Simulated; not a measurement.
# Relaxing random alloy of the tetragonal HfO2-TiO2 line, x = 0.5 (96 atoms), part 3 of 4

How does random alloy of the tetragonal HfO2-TiO2 line, x = 0.5 (96 atoms) relax, and what do bonds, charges and levels look like afterwards?

Kohn-Sham DFT, PBE, PAW (set soft_2), plane waves.

The cell: 16 Ti, 16 Hf and 64 O. The host structure and its lattice constant were typed by rule, without a check against the phase diagram. Spin–orbit coupling is left out.

So far. Step 3 (Cell and atoms relaxed): The relaxation changed the energy by -156 meV/atom, and atoms moved by 0.52 Å r.m.s., 0.68 Å at most.

## (5) Single point at the relaxed geometry

One more single point at the end of the walk gives the fuller output and checks the residual forces.

input.yaml

```yaml
crystal:
  lattice:
    - [10.18115, 0.00309, -0.01065]
    - [0.00309, 9.53857, 0.00427]
    - [-0.01097, 0.0044, 11.41304]
  atoms:
    - { symbol: Ti, position: [0.25352, 0.37581, 0.15837] }
    - { symbol: Hf, position: [0.2528, 0.11877, 0.41094] }
    - { symbol: O, position: [0.16208, 0.00724, 0.05354] }
    - { symbol: O, position: [0.15228, 0.98117, 0.30699] }
    [... 86 atom lines left out ...]
    - { symbol: Hf, position: [0.50543, 0.62811, 0.58977] }
    - { symbol: Ti, position: [0.51516, 0.87929, 0.84511] }
    - { symbol: O, position: [0.824, 0.74936, 0.56196] }
    - { symbol: O, position: [0.82446, 0.75381, 0.80916] }
    - { symbol: O, position: [0.5875, 0.74438, 0.94169] }
    - { symbol: O, position: [0.58493, 0.77614, 0.69655] }
kpoints:
  mp_grid: { grid: [2, 2, 2] }
hamiltonian:
  xc: pbe
scf:
  occupations: { method: fermi_dirac, width: 0.025 }
output:
  forces: true
  stress: true
  populations: true
  dos:
    method: { smearing: { sigma: 0.08 } }
    de: 0.05
    projected: { site_lists: { Hf: [Hf], O: [O], Ti: [Ti] } }
  eigenvalues: true
  write_density: true
  write_potential: true
  volumetric_format: npy
```

Run with:

```bash
> dft run input.yaml --threads 5 --pin off --max-ram 76800MiB --backend cuda --events-out ev --progress --plain --runs-dir out
```

Numbers of over 12 decimals in the logs are rounded to 6 here.

The program printed:

```text
[...]
GPU FFT provider: cuFFT
GPU libraries: cuBLAS 13.8.2, cuFFT 12.4.0, cuSOLVER 12.3.4
Crystal: 96 atoms, lattice volume = 1108.360 Å³
Basis set: ecut = 420 eV, 21659 PW (Γ), exchange–correlation on 144×128×160 points (8 copies of the dense FFT grid, shifted against one another)
Bands: 596, of which v1, the nominal top of the filled ones, is band 496 counted from 1 (495 counted from 0)
Symmetry: 1 space group operations
[...]
k-points: 8
[...]
GPU buffer pool allocated for 368640 grid points (all kernels)
[...]
SCF iter   1: F=—  HF=-328003.167597 eV  |F-HF|=—  |Δ(HF+E_count)|=         —  Δρ=3.57e-3  dr2=1.30e-1  ethr=1.77e-3  ⟨swp⟩=4.8  Hψ=14700  notcnv=0  defer=406
[...]
SCF iter  10: F=-328003.174126 eV  HF=-328003.174126 eV  |F-HF|=1.97e-8  |Δ(HF+E_count)|=   1.14e-7  Δρ=2.69e-6  dr2=8.15e-8  ethr=1.01e-11  ⟨swp⟩=15.8  Hψ=52097  notcnv=0
SCF 1 converged in 10 iterations: F = -328003.174126 eV  dr2 = 8.15e-8
[...]
SCF converged after 10 iterations
Free energy (F): -328003.174126 eV
[...]
Internal energy: -328003.174126 eV  (E = F + TS)
E sigma→0 (E₀):  -328003.174126 eV
Fermi energy:    11.982177 eV
[...]
--- Forces (eV/Å), atoms counted from 1 ---
  atom   1  Ti     0.00938461    -0.00384074     0.00121680
  atom   2  Hf     0.00129648     0.00349560    -0.00001510
  atom   3  O     -0.00190205    -0.00148162     0.00251303
  atom   4  O     -0.00149777    -0.00173729    -0.00130272
  atom   5  O      0.00167198    -0.00120209    -0.00139974
  atom   6  O     -0.00173118    -0.00118542    -0.00085292
  atom   7  Hf    -0.00078873    -0.00252195    -0.00068503
  atom   8  Hf    -0.00072715    -0.00430601     0.00040281
  atom   9  O     -0.00162692     0.00049519     0.00001449
  atom  10  O     -0.00008223     0.00192521     0.00102998
  atom  11  O     -0.00107946     0.00048963    -0.00202999
  atom  12  O     -0.00165144     0.00238628     0.00264365
  atom  13  Ti     0.00600468    -0.00397907     0.00216604
  atom  14  Hf     0.00356853     0.00159864    -0.00077245
[...]
atom  95  O      0.00237903    -0.00241826     0.00149659
  atom  96  O      0.00138042     0.00022624    -0.00075624
  max |Σ_I F_I| component: 1.04e-4 eV/Å
--- Stress (GPa, compression-positive) ---
       -0.009233       0.001126      -0.000180
        0.001126      -0.009543       0.000783
       -0.000180       0.000783       0.002192
  P = ⅓ Tr σ = -0.0055 GPa (-0.055 kbar)
--- Band table (eV; the first three rows and the last of 8) ---
[...]
--- Löwdin populations: 96 sites ---
  site symbol       q [e]
     0     Ti     10.6044
     1     Hf     24.5557
     2      O      6.6637
[...]
95      O      6.6712
  spilling = 0.002825 (of n_electrons = 992.000000)
```

It took 11 s on 1 × NVIDIA H100 80GB HBM3 with 5 threads of AMD EPYC 7R13 (Zen 3), shared host; peak memory 2.6 GiB; 29 s of CPU time.

That memory is the host's; the program planned up to 19.1 GiB on the GPU.

Numbers from this run:

```yaml
free_energy: -328003.1741 eV
free_energy_per_atom: -3416.6997 eV/atom
scf_cycles: 10
pressure: -0.005528 GPa
r_m_s_force_component: 0.00236 eV/Å
longest_force: 0.01021 eV/Å
fermi_energy: 11.98 eV
spacing_of_highest_filled_and_lowest_empty_level: 2.903 eV
spilling_of_the_projection: 0.002825
```

Löwdin charges by element (they lack the spilled electrons, 0.029 e an atom on average):

```csv
element,coordination,atoms,mean charge (e),spread,least,most
Hf,all,16,1.44,0.0085,1.42,1.45
O,all,64,-0.661,0.0133,-0.685,-0.626
Ti,all,16,1.38,0.009,1.37,1.40
```

Density of states as counts of states in windows of 1 eV (from the Fermi level), total and the larger projections:

```csv
from (eV),to (eV),total,O p,Ti d,Hf d,O s,Hf f
-18,-17,102.0,0.2,3.7,5.6,86.6,0.4
-17,-12,0.0,0.0,0.0,0.0,0.0,0.0
-12,-11,224.0,0.8,0.0,0.1,0.3,222.7
-11,-7,0.0,0.0,0.0,0.0,0.0,0.0
-7,-6,3.1,2.1,0.2,0.4,0.0,0.0
-6,-5,88.1,61.9,10.0,11.3,0.4,0.1
-5,-4,75.8,56.6,9.3,6.9,0.6,0.1
-4,-3,80.8,66.3,6.4,4.5,0.9,0.2
-3,-2,94.6,84.3,4.6,3.0,0.5,0.3
-2,-1,41.5,38.6,1.4,0.9,0.1,0.1
-1,1,0.0,0.0,0.0,0.0,0.0,0.0
1,2,40.0,3.9,33.6,1.5,0.3,0.0
2,3,56.0,9.2,42.3,2.7,0.4,0.0
3,4,37.7,4.8,15.1,14.5,1.9,0.0
```

Between -26 and -18 eV lie 26 more states.

The stored curve holds about 736 of the 992 electrons; the rest, give or take the few that broadening carries across the Fermi level, lie in deeper levels below its range.

The levels nearest the highest filled one (over half full), pooled over k-points and spins:

```csv
level less the highest filled one (eV),occupation
-0.0682,2
-0.0635,2
-0.0507,2
-0.0445,2
-0.0207,2
0,2
2.90,0
2.91,0
2.91,0
2.91,0
2.98,0
2.99,0
```

Electrostatic potential energy in the ab plane at fractional z = 0.335, with atoms of Hf and Ti and O within 0.2 Å of it. With pseudopotentials it is smooth inside the atoms' cores, unlike the true potential.

Ten even steps from '0' (-28 eV) to '9' (17 eV), each cell a mean:
```
57730169999986446620179999865
13774699999862002565799998620
01589999999851000489999998400
02689999998862001589999988510
35899999832476335799998424742
78999998710288888999996002787
99999877753699999999887315999
99998765578999999998756789999
99998643468999999997534689999
99998754468999999998644689999
99997676788999999975677899999
88872148899999899820278999988
35761149999986568731389999864
00476689999852114787899998620
10268999999730002689999998510
00278999988730002789999998610
13689999721463225899999646752
67899999500387778999997203787
99999888733699999999887315899
99998765678999999998766779999
99998753468999999998645689999
99998754468999999998755789999
99997776678999999964578899999
89841268889999888710069999998
```
Columns run along a (10.2 Å; values clipped at the 3rd and 97th percentile), rows up along b (9.5 Å). Atoms in or near the plane, at fractional coordinates: Hf at (0.00, 0.38), Ti at (0.98, 0.88), O at (0.67, 0.99), Ti at (0.49, 0.37), Ti at (0.51, 0.88).

Valence density in the ab plane at fractional z = 0.335, with atoms of Hf and Ti and O within 0.2 Å of it. It is the smooth field of the valence electrons, not physical close to the nuclei.

Ten steps, logarithmic in the rise over the least value, from '0' (0 e/Å³) to '9' (30 e/Å³), each cell a mean:
```
21246531000001222356531000112
53234320000014665233310000146
75211100000025776311100001367
64100000122224665200001122357
32100001245422332100012454234
01000001356521001000013565210
00000001244310000000013454200
00000022222100000000112221000
00000134320000000000232110000
00001123310000000011222100000
00013322100000000134321000000
00135542000000001255521000000
33235542000011111245420000113
86423321000024552123210000147
98521100000136774111000000269
97410000122236764100000111258
54200001355423442000002343235
11100001356421111000013554211
00000001344310000000012454200
00000012222100000000012222100
00000123310000000000122110000
00001123310000000011221000000
00123322100000000134321000000
00245531000000001356531000000
```
Columns run along a (10.2 Å), rows up along b (9.5 Å). Atoms in or near the plane, at fractional coordinates: Hf at (0.00, 0.38), Ti at (0.98, 0.88), O at (0.67, 0.99), Ti at (0.49, 0.37), Ti at (0.51, 0.88).

Mean Löwdin charges: Hf +1.44, O -0.66, Ti +1.38 e. The largest share in the top eV of filled states is O p (92 % of the projected weight), and in the lowest eV of empty states Ti d (82 % of the projected weight).

The surroundings of O52, whose charge lies farthest from its element's mean, nearest first, numbered as they follow in the input and with coordinates relative to it.

```csv
atom,x,y,z,distance (Å),bonds,Löwdin charge (e)
O52,0.00,0.00,0.00,0.00,3,-0.63
Ti50,0.80,1.33,1.04,1.87,6,1.39
Ti80,-1.56,-1.07,0.24,1.91,6,1.39
Ti73,0.90,-1.19,-1.82,2.35,6,1.37
O84,-0.76,-2.09,-1.39,2.62,3,-0.68
O82,1.67,-2.23,-0.07,2.78,3,-0.65
O63,-0.03,0.22,2.82,2.83,3,-0.65
O51,0.01,0.16,-2.83,2.83,3,-0.65
O59,-0.79,2.37,1.35,2.84,3,-0.67
O5,-2.45,0.13,1.44,2.84,3,-0.68
```

The column of bonds counts only the pairs O-Hf within 2.82 Å, O-Ti within 2.68 Å; other neighbours, such as metal atoms beside each other in a compound, aren't counted, and periodic images can show an atom twice.

## (6) K-mesh 3×3×3

Large cells are often run on few k-points; this run checks whether the reference had enough.

Changes to input.yaml since step 5:

```diff
@@ -8,3 +8,3 @@
 kpoints:
-  mp_grid: { grid: [2, 2, 2] }
+  mp_grid: { grid: [3, 3, 3] }
 hamiltonian:
@@ -22,4 +22 @@
   eigenvalues: true
-  write_density: true
-  write_potential: true
-  volumetric_format: npy
```

The program printed:

```text
[...]
GPU FFT provider: cuFFT
GPU libraries: cuBLAS 13.8.2, cuFFT 12.4.0, cuSOLVER 12.3.4
Crystal: 96 atoms, lattice volume = 1108.360 Å³
Basis set: ecut = 420 eV, 21659 PW (Γ), exchange–correlation on 144×128×160 points (8 copies of the dense FFT grid, shifted against one another)
Bands: 596, of which v1, the nominal top of the filled ones, is band 496 counted from 1 (495 counted from 0)
Symmetry: 1 space group operations
[...]
k-points: 14 of 27 (time reversal used)
[...]
GPU buffer pool allocated for 368640 grid points (all kernels)
[...]
SCF iter   1: F=—  HF=-328003.169170 eV  |F-HF|=—  |Δ(HF+E_count)|=         —  Δρ=3.57e-3  dr2=1.30e-1  ethr=1.77e-3  ⟨swp⟩=4.6  Hψ=25703  notcnv=0  defer=719
[...]
SCF iter   9: F=—  HF=-328003.175518 eV  |F-HF|=—  |Δ(HF+E_count)|=   5.98e-7  Δρ=5.59e-6  dr2=3.17e-7  ethr=2.01e-10  ⟨swp⟩=2.0  Hψ=13803  notcnv=0  defer=1219
SCF iter  10: F=-328003.175518 eV  HF=-328003.175518 eV  |F-HF|=2.01e-8  |Δ(HF+E_count)|=   1.30e-7  Δρ=2.69e-6  dr2=8.16e-8  ethr=1.01e-11  ⟨swp⟩=9.6  Hψ=34653  notcnv=0
SCF 1 converged in 10 iterations: F = -328003.175518 eV  dr2 = 8.16e-8
[...]
SCF converged after 10 iterations
Free energy (F): -328003.175518 eV
[...]
Internal energy: -328003.175518 eV  (E = F + TS)
E sigma→0 (E₀):  -328003.175518 eV
Fermi energy:    11.979254 eV
[...]
Σ components = -328003.175518   (vs F -328003.175518, Δ=0.00e0)
--- Forces (eV/Å), atoms counted from 1 ---
  atom   1  Ti     0.00935892    -0.00379888     0.00111067
  atom   2  Hf     0.00134737     0.00359788     0.00004087
  atom   3  O     -0.00197271    -0.00152247     0.00243005
  atom   4  O     -0.00150941    -0.00170423    -0.00138987
[...]
atom  96  O      0.00134067     0.00017362    -0.00075778
  max |Σ_I F_I| component: 1.04e-4 eV/Å
--- Stress (GPa, compression-positive) ---
       -0.008016       0.001092      -0.000460
        0.001092      -0.009684       0.000707
       -0.000460       0.000707       0.002135
  P = ⅓ Tr σ = -0.0052 GPa (-0.052 kbar)
--- Band table (eV; the first three rows and the last of 14) ---
[...]
--- Löwdin populations: 96 sites ---
  site symbol       q [e]
     0     Ti     10.6044
     1     Hf     24.5557
     2      O      6.6637
[...]
95      O      6.6712
  spilling = 0.002826 (of n_electrons = 992.000000)
```

Run time: 18 s. Hardware: 1 × NVIDIA H100 80GB HBM3 with 5 threads; peak memory 2.6 GiB.

That memory is the host's; the program planned up to 30.2 GiB on the GPU.

Geometry and reference: those of the single point at the relaxed geometry.

Forces differ from those of the single point at the relaxed geometry by 0.045 meV/Å r.m.s. It took 18 s and 10 cycles; the reference's time can't be set against it, since the two runs asked for unlike analyses.

## (7) Coarser k-mesh (Γ alone)

 Besides, the k-mesh goes from 2×2×2 to 1×1×1.

Changes to input.yaml since step 6:

```diff
@@ -8,3 +8,3 @@
 kpoints:
-  mp_grid: { grid: [3, 3, 3] }
+  mp_grid: { grid: [1, 1, 1] }
 hamiltonian:
```

The program printed:

```text
[...]
GPU FFT provider: cuFFT
GPU libraries: cuBLAS 13.8.2, cuFFT 12.4.0, cuSOLVER 12.3.4
Crystal: 96 atoms, lattice volume = 1108.360 Å³
Basis set: ecut = 420 eV, 21659 PW (Γ), exchange–correlation on 144×128×160 points (8 copies of the dense FFT grid, shifted against one another)
Bands: 596, of which v1, the nominal top of the filled ones, is band 496 counted from 1 (495 counted from 0)
Symmetry: 1 space group operations
[...]
k-points: 1
[...]
GPU buffer pool allocated for 368640 grid points (all kernels)
[...]
SCF iter   1: F=—  HF=-328002.968590 eV  |F-HF|=—  |Δ(HF+E_count)|=         —  Δρ=3.60e-3  dr2=1.32e-1  ethr=1.77e-3  ⟨swp⟩=6.0  Hψ=1846  notcnv=0  defer=50
[...]
SCF iter   9: F=—  HF=-328002.975344 eV  |F-HF|=—  |Δ(HF+E_count)|=   5.63e-7  Δρ=5.70e-6  dr2=3.28e-7  ethr=1.99e-10  ⟨swp⟩=2.0  Hψ=981  notcnv=0  defer=92
SCF iter  10: F=-328002.975344 eV  HF=-328002.975344 eV  |F-HF|=1.54e-8  |Δ(HF+E_count)|=   1.09e-7  Δρ=2.63e-6  dr2=7.73e-8  ethr=1.01e-11  ⟨swp⟩=9.0  Hψ=2567  notcnv=0
SCF 1 converged in 10 iterations: F = -328002.975344 eV  dr2 = 7.73e-8
[...]
SCF converged after 10 iterations
Free energy (F): -328002.975344 eV
[...]
Internal energy: -328002.975344 eV  (E = F + TS)
E sigma→0 (E₀):  -328002.975344 eV
Fermi energy:    11.995055 eV
[...]
Σ components = -328002.975344   (vs F -328002.975344, Δ=0.00e0)
--- Forces (eV/Å), atoms counted from 1 ---
  atom   1  Ti     0.01353930    -0.00846696    -0.02757685
  atom   2  Hf     0.00409522     0.00083152    -0.02656207
  atom   3  O      0.00752738     0.01242931     0.01255452
  atom   4  O      0.00165565    -0.00801271     0.01078162
[...]
atom  96  O      0.00089740     0.00685941    -0.00306883
  max |Σ_I F_I| component: 1.09e-4 eV/Å
--- Stress (GPa, compression-positive) ---
       -0.081707       0.000627      -0.002990
        0.000627      -0.040397      -0.001859
       -0.002990      -0.001859       0.229274
  P = ⅓ Tr σ = 0.0357 GPa (0.357 kbar)
--- Band table (eV) ---
[...]
--- Löwdin populations: 96 sites ---
  site symbol       q [e]
     0     Ti     10.6017
     1     Hf     24.5528
     2      O      6.6655
[...]
95      O      6.6724
  spilling = 0.002818 (of n_electrons = 992.000000)
```

It took 5.3 s on 1 × NVIDIA H100 80GB HBM3 with 5 threads; peak memory 1.2 GiB.

That memory is the host's; the program planned up to 4.4 GiB on the GPU.

Geometry and reference: those of the single point at the relaxed geometry.

Forces differ from those of the single point at the relaxed geometry by 13 meV/Å r.m.s.; the energy by +2.1 meV/atom, the pressure by +0.041 GPa and the gap by -0.0051 eV.

[end of part 3 of 4]

[Logs are printed without paths, hosts, clocks, repeated set-up lines and the standing remarks that a program may print on its own settings, such as how far it seeks lower states.]

[Hosts, paths, dates, database ids (printed as entryN), source tags and the programs' standing remarks are cut or masked in the printed files.]
